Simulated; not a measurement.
## NaMgF3 (001), MgF2 faces on Al(100): work function and capacitance

Aim: how a film of NaMgF3 (001), MgF2 faces changes the work function of Al(100), and how thick it looks to a field.

Main program and level: unnamed code; plane-wave DFT, PBE-D3(BJ), built-in PAW, in the first sound run; inputs show where later runs differ.

Report form: the programs' logs are mostly left out.

## (1) The starting structure

The cell holds 8 atoms: 8 Al. Its edges and angles: a = 3.880 Å, b = 3.880 Å, c = 24.287 Å, α = 90.0°, β = 90.0°, γ = 90.0°. Vacuum lies along c.

## (2) The bare metal

The metal alone, strained to the film's lattice, gives the work function from which the change is counted. The dipole correction removes the false field that a one-sided slab makes across the periodic vacuum, so each face gets a flat vacuum level of its own.

The input, input.yaml:

```yaml
crystal:
  lattice:
    - [3.88, 0.0, 0.0]
    - [0.0, 3.88, 0.0]
    - [0.0, 0.0, 24.2870211357]
  atoms:
    - { symbol: Al, position: [0.0, 0.5, 0.3705682945] }
    - { symbol: Al, position: [0.5, 0.0, 0.3705682945] }
    - { symbol: Al, position: [0.0, 0.0, 0.4568560982] }
    - { symbol: Al, position: [0.5, 0.5, 0.4568560982] }
    - { symbol: Al, position: [0.0, 0.5, 0.5431439018] }
    - { symbol: Al, position: [0.5, 0.0, 0.5431439018] }
    - { symbol: Al, position: [0.0, 0.0, 0.6294317055] }
    - { symbol: Al, position: [0.5, 0.5, 0.6294317055] }
kpoints:
  mp_grid: { grid: [10, 10, 1] }
hamiltonian:
  xc: pbe
  dispersion: d3bj
scf:
  occupations: { method: fermi_dirac, width: 0.1 }
  convergence: { dr2_threshold: 1.0e-09 }
efield:
  axis: 3
  dipole_correction: true
  ramp_position: 0.97
  ramp_width: 0.06
relax:
  f_tol: 0.01
  max_steps: 90
  constraints: [{ sites: [0, 1, 2, 3] }]
output:
  write_potential: true
  write_density: true
  volumetric_format: npy
```

Launch:

```sh
$ dft run input.yaml --threads 4 --pin off --max-ram 12288MiB --backend cpu --events-out ev --progress --plain --runs-dir out
```

Run time: 7.5 s. Hardware: 4 threads of Arm Neoverse V1, shared host; peak memory 0.61 GiB.

Relaxation path:

| step | energy less that of the first step (eV) | largest force component (eV/Å) |
| --- | --- | --- |
| 1 | 0.0000 | 0.0327 |
| 2 | -0.0013 | 0.0043 |

The run keeps the 16 symmetry operations that it works with, so distortions that break them were not tested.

The atoms that moved most (Å):

| atom | dx | dy | dz | length |
| --- | --- | --- | --- | --- |
| Al7 | 0.000 | 0.000 | -0.033 | 0.033 |
| Al8 | 0.000 | 0.000 | -0.033 | 0.033 |
| Al5 | 0.000 | 0.000 | -0.023 | 0.023 |
| Al6 | 0.000 | 0.000 | -0.023 | 0.023 |

The relaxed structure:

```cif
data_structure
_symmetry_space_group_name_H-M 'P 1'
_symmetry_Int_Tables_number 1
_cell_length_a 3.8800
_cell_length_b 3.8800
_cell_length_c 24.2870
_cell_angle_alpha 90.000
_cell_angle_beta 90.000
_cell_angle_gamma 90.000
_cell_volume 365.63
loop_
_atom_site_label
_atom_site_type_symbol
_atom_site_fract_x
_atom_site_fract_y
_atom_site_fract_z
_atom_site_occupancy
Al1 Al 0.00000 0.50000 0.37057 1
Al2 Al 0.50000 0.00000 0.37057 1
Al3 Al 0.00000 0.00000 0.45686 1
Al4 Al 0.50000 0.50000 0.45686 1
Al5 Al 0.00000 0.50000 0.54218 1
Al6 Al 0.50000 0.00000 0.54218 1
Al7 Al 0.00000 0.00000 0.62809 1
Al8 Al 0.50000 0.50000 0.62809 1
```

This step gave:

```yaml
energy_at_zero_smearing: -4300.2143 eV
work_function_upper_face: 4.232 eV
dipole_along_the_normal: -3.30e-4 e·Å
```

Running mean over 2.096 and then 3.88 Å of the planar mean; the ramp of the sawtooth is left out. The electron's electrostatic potential energy less the Fermi level by z:

| z (Å) | electron's electrostatic potential energy less the Fermi level (eV) |
| --- | --- |
| 3.0 | 4.23 |
| 3.5 | 4.23 |
| 4.0 | 4.22 |
| 4.5 | 4.21 |
| 5.0 | 4.15 |
| 5.5 | 3.97 |
| 6.0 | 3.52 |
| 6.5 | 2.74 |
| 7.0 | 1.71 |
| 7.5 | 0.564 |
| 8.0 | -0.598 |
| 8.5 | -1.75 |
| 9.0 | -2.85 |
| 9.5 | -3.80 |
| 10.0 | -4.46 |
| 10.5 | -4.81 |
| 11.0 | -4.92 |
| 11.5 | -4.95 |
| 12.0 | -4.96 |
| 12.5 | -4.96 |
| 13.0 | -4.95 |
| 13.5 | -4.90 |
| 14.0 | -4.69 |
| 14.5 | -4.19 |
| 15.0 | -3.38 |
| 15.5 | -2.34 |
| 16.0 | -1.20 |
| 16.5 | -0.0305 |
| 17.0 | 1.13 |
| 17.5 | 2.24 |
| 18.0 | 3.16 |
| 18.5 | 3.78 |
| 19.0 | 4.09 |
| 19.5 | 4.19 |
| 20.0 | 4.22 |
| 20.5 | 4.23 |
| 21.0 | 4.23 |

The relaxation took 2 steps and lowered the energy by 0.0013 eV; the largest force on the free atoms ends at 0.0043 eV/Å.

The work function of the upper face is 4.23 eV.

## (3) Film on the metal, relaxed, 16 atoms, units 1

System of this step: 1 unit of NaMgF3 (001), MgF2 faces on Al(100). The cell holds 16 atoms: 8 Al, 2 Mg, 5 F and 1 Na. Its edges and angles: a = 3.880 Å, b = 3.880 Å, c = 30.167 Å, α = 90.0°, β = 90.0°, γ = 90.0°. Regions: metal, 8 atoms (8 Al); film, 8 atoms (2 Mg, 5 F and 1 Na). Vacuum lies along c.

The structure is relaxed first, because levels and dipoles at a surface follow the positions of the outer atoms.

input.yaml, the sections that differ from step 2:

```yaml
crystal:
  lattice:
    - [3.88, 0.0, 0.0]
    - [0.0, 3.88, 0.0]
    - [0.0, 0.0, 30.1670211357]
  atoms:
    - { symbol: Al, position: [0.0, 0.5, 0.2983390358] }
    - { symbol: Al, position: [0.5, 0.0, 0.2983390358] }
    - { symbol: Al, position: [0.0, 0.0, 0.3678080664] }
    - { symbol: Al, position: [0.5, 0.5, 0.3678080664] }
    - { symbol: Al, position: [0.0, 0.5, 0.4372770969] }
    - { symbol: Al, position: [0.5, 0.0, 0.4372770969] }
    - { symbol: Al, position: [0.0, 0.0, 0.5067461274] }
    - { symbol: Al, position: [0.5, 0.5, 0.5067461274] }
    - { symbol: Mg, position: [0.5, 0.0, 0.5730436909] }
    - { symbol: F, position: [0.0, 0.0, 0.5730436909] }
    - { symbol: F, position: [0.5, 0.5, 0.5730436909] }
    - { symbol: Na, position: [0.0, 0.5, 0.6373523275] }
    - { symbol: F, position: [0.5, 0.0, 0.6373523275] }
    - { symbol: Mg, position: [0.5, 0.0, 0.7016609642] }
    - { symbol: F, position: [0.0, 0.0, 0.7016609642] }
    - { symbol: F, position: [0.5, 0.5, 0.7016609642] }
# kpoints, hamiltonian, scf, efield, relax, output: as in step 2
```

The job ended after 2.9 min (4 threads; peak memory 1.1 GiB; 11 min of CPU time).

The steps of the relaxation:

| step | energy less that of the first step (eV) | largest force component (eV/Å) |
| --- | --- | --- |
| 1 | 0.0000 | 1.7688 |
| 2 | -0.2805 | 1.2852 |
| 3 | -0.7079 | 0.6200 |
| 4 | -0.8750 | 0.2763 |
| 5 | -0.9322 | 0.1368 |
| 6 | -0.9611 | 0.1379 |
| 7 | -0.9703 | 0.0703 |
| 8 | -0.9706 | 0.0130 |
| 9 | -0.9707 | 0.0120 |
| 10 | -0.9707 | 0.0126 |
| 11 | -0.9707 | 0.0002 |

The run keeps the 8 symmetry operations that it works with, so distortions that break them were not tested.

The atoms that moved most (Å):

| atom | dx | dy | dz | length |
| --- | --- | --- | --- | --- |
| F16 | 0.000 | 0.000 | 0.931 | 0.931 |
| F15 | 0.000 | 0.000 | 0.931 | 0.931 |
| Na12 | 0.000 | 0.000 | 0.862 | 0.862 |
| F13 | 0.000 | 0.000 | 0.839 | 0.839 |
| Mg14 | 0.000 | 0.000 | 0.838 | 0.838 |
| Mg9 | 0.000 | 0.000 | 0.823 | 0.823 |
| F10 | 0.000 | 0.000 | 0.811 | 0.811 |
| F11 | 0.000 | 0.000 | 0.811 | 0.811 |

Numbers from this step:

```yaml
energy_at_zero_smearing: -13688.8409 eV
work_function_upper_face: 3.657 eV
work_function_lower_face: 4.247 eV
dipole_along_the_normal: 0.04907 e·Å
step_between_the_vacuum_levels: -0.5899 eV
```

Running mean over 2.096 and then 3.88 Å of the planar mean; the ramp of the sawtooth is left out. Table of electron's electrostatic potential energy less the Fermi level by z:

z (Å), electron's electrostatic potential energy less the Fermi level (eV) and a bar from the least value:
```
      3.5       4.24 ##############################
      4.0       4.24 ##############################
      4.5       4.23 ##############################
      5.0       4.17 ##############################
      5.5       3.99 #############################
      6.0       3.53 ############################
      6.5       2.76 #########################
      7.0       1.72 ######################
      7.5       0.58 ##################
      8.0      -0.59 ##############
      8.5      -1.74 ##########
      9.0      -2.85 #######
      9.5      -3.80 ####
     10.0      -4.45 ##
     10.5      -4.80 
     11.0      -4.91 
     11.5      -4.93 
     12.0      -4.94 
     12.5      -4.94 
     13.0      -4.93 
     13.5      -4.89 
     14.0      -4.71 #
     14.5      -4.29 ##
     15.0      -3.75 ####
     15.5      -3.38 #####
     16.0      -3.24 ######
     16.5      -3.16 ######
     17.0      -3.10 ######
     17.5      -3.01 ######
     18.0      -2.93 #######
     18.5      -3.06 ######
     19.0      -3.35 #####
     19.5      -3.53 #####
     20.0      -3.56 #####
     20.5      -3.49 #####
     21.0      -3.26 #####
     21.5      -2.76 #######
     22.0      -2.06 #########
     22.5      -1.29 ############
     23.0      -0.39 ###############
     23.5       0.62 ##################
     24.0       1.62 #####################
     24.5       2.56 #########################
     25.0       3.29 ###########################
     25.5       3.59 ############################
     26.0       3.65 ############################
     26.5       3.65 ############################
```

The relaxation took 11 steps and lowered the energy by 0.97 eV; the largest force on the free atoms ends at 2.2e-4 eV/Å.

The work function is now 3.66 eV, -0.57 eV from the bare metal.

## (4) Atoms held, 16 atoms, units 1, field 0.1 V/Å

A sawtooth potential applies the field, turning back in the middle of the vacuum. With the dipole correction the typed value is the field outside the slab. The induced dipole is small, so the SCF threshold is tight.

The input, input.yaml:

```yaml
crystal:
  lattice:
    - [3.88, 0.0, 0.0]
    - [0.0, 3.88, 0.0]
    - [0.0, 0.0, 30.1670211357]
  atoms:
    - { symbol: Al, position: [0.0, 0.5, 0.2983390358] }
    - { symbol: Al, position: [0.5, 0.0, 0.2983390358] }
    - { symbol: Al, position: [0.0, 0.0, 0.3678080664] }
    - { symbol: Al, position: [0.5, 0.5, 0.3678080664] }
    - { symbol: Al, position: [0.0, 0.5, 0.4369674751] }
    - { symbol: Al, position: [0.5, 0.0, 0.4363767083] }
    - { symbol: Al, position: [0.0, 0.0, 0.5059451448] }
    - { symbol: Al, position: [0.5, 0.5, 0.5059451448] }
    - { symbol: Mg, position: [0.5, 0.0, 0.6003156728] }
    - { symbol: F, position: [0.0, 0.0, 0.5999378886] }
    - { symbol: F, position: [0.5, 0.5, 0.5999378886] }
    - { symbol: Na, position: [0.0, 0.5, 0.6659391703] }
    - { symbol: F, position: [0.5, 0.0, 0.6651602405] }
    - { symbol: Mg, position: [0.5, 0.0, 0.7294449126] }
    - { symbol: F, position: [0.0, 0.0, 0.7325348358] }
    - { symbol: F, position: [0.5, 0.5, 0.7325348358] }
kpoints:
  mp_grid: { grid: [10, 10, 1] }
hamiltonian:
  xc: pbe
  dispersion: d3bj
scf:
  occupations: { method: fermi_dirac, width: 0.1 }
  convergence: { dr2_threshold: 1.0e-10 }
efield:
  axis: 3
  dipole_correction: true
  ramp_position: 0.97
  ramp_width: 0.06
  amplitude: 0.1
output:
  write_potential: true
  write_density: true
  volumetric_format: npy
```

Run time: 31 s. Hardware: 4 threads; peak memory 1.2 GiB; 2 min of CPU time.

This step gave:

```yaml
energy_at_zero_smearing: -13688.8513 eV
dipole_along_the_normal: 0.1550 e·Å
```

The dipole is 0.155 e·Å.

## (5) Atoms held, 16 atoms, units 1, field -0.1 V/Å

input.yaml, as its differences from that of step 4:

```diff
@@ -35,3 +35,3 @@
   ramp_width: 0.06
-  amplitude: 0.1
+  amplitude: -0.1
 output:
```

Run time: 28 s. Hardware: 4 threads; peak memory 1.2 GiB; 1.9 min of CPU time.

This step gave:

```
energy at zero smearing : -13688.8415 eV
dipole along the normal : -0.05683 e·Å
```

The dipole is -0.0568 e·Å.

## (6) Response with the atoms held

This step: plane-wave DFT, PBE-D3(BJ), built-in PAW; a film on a metal in a field, atoms held.

The two fields give this film's response with the atoms held: the electronic part.

Numbers from this step:

```yaml
equivalent_conductor_thickness_p_eps_0ae: 12.73 Å
distance_between_the_outer_atoms: 13.10 Å
vacuum_equivalent_thickness: 2.021 Å
film_thickness: 6.836 Å
```

Local field over the applied field, running mean. From the potentials at -0.1 and 0.1 V/Å; running mean over 2.096 and then 3.88 Å. The local field over applied field by z:

z (Å), local field over applied field and a bar:
```
        5      0.950 ##############################
        6      0.817 ##########################
        7      0.591 ###################
        8      0.342 ###########
        9      0.134 ####
       10      0.024 #
       11      0.001 
       12      0.002 
       13      0.000 
       14      0.014 
       15      0.077 ##
       16      0.170 #####
       17      0.281 #########
       18      0.397 #############
       19      0.472 ###############
       20      0.498 ################
       21      0.516 ################
       22      0.574 ##################
       23      0.679 #####################
       24      0.816 ##########################
       25      0.938 ##############################
```

The induced electron density oscillates, so the rows of the table below give means over windows of 1 Å about each position, cut where the curve ends. Its maxima inside the range that stand out by 2 % of the span (Å: e/Å³ per V/Å): 7.7: 0.00377, 9.9: 4.9e-4, 11.7: 2.8e-4, 13.4: 3.0e-4, 15.1: 7.1e-4, 17.5: 0.00201, 18.2: 3.0e-4, 19.6: 0.00121, 20.1: 9.0e-5, 21.5: 0.00302, 22.2: 1.5e-4. Its minima: 8.9: -8.3e-4, 10.8: -3.5e-4, 12.6: -2.5e-4, 14.2: -3.9e-4, 16.2: -0.00305, 17.9: -4.8e-4, 18.7: -0.00293, 20.0: -1.7e-4, 20.7: -0.00129, 22.1: -4.1e-4, 22.8: -0.00354.

Electrons, planar mean, per unit field. Induced electron density against z; means over each step:

z (Å), induced electron density (e/Å³ per V/Å) and a bar from the least value:
```
        5    0.00007 ###############
        6    0.00050 #################
        7    0.00224 ##########################
        8    0.00293 ##############################
        9   -0.00040 ############
       10    0.00026 ################
       11   -0.00016 ##############
       12    0.00006 ###############
       13    0.00005 ###############
       14   -0.00016 ##############
       15    0.00036 ################
       16   -0.00215 ###
       17   -0.00009 ##############
       18    0.00002 ###############
       19   -0.00125 ########
       20    0.00013 ###############
       21    0.00062 ##################
       22    0.00043 #################
       23   -0.00275 
       24   -0.00067 ###########
       25   -0.00007 ##############
```

By hand: between -0.1 and 0.1 V/Å the dipole changes by 0.2118 e·Å, a slope of 1.059 e·Å²/V. A perfect conductor of thickness t has p = ε₀AEt, so t = 180.95 × 1.059 / 15.054 = 12.73 Å (e/ε₀ = 180.95 V·Å, A in Å²).

From the metal's top layer to the film's top atom it is 6.8 Å, gap included. Seen from far outside, the potential is that of a bare conductor whose surface lies 2.02 Å under the top atom: the vacuum-equivalent thickness, 2.02 Å.

(Part 1 of 3 ends here.)

[Logs are printed without paths, hosts, clocks, repeated set-up lines and the standing remarks that a program may print on its own settings, such as how far it seeks lower states.]

[Hosts, paths, dates, database ids (printed as entryN), source tags and the programs' standing remarks are cut or masked in the printed files.]

[Maps of the electrostatic potential energy from the program leave out the sawtooth potential of an applied field or a dipole correction, so their vacuum need not be flat; planar profiles and work functions include it.]
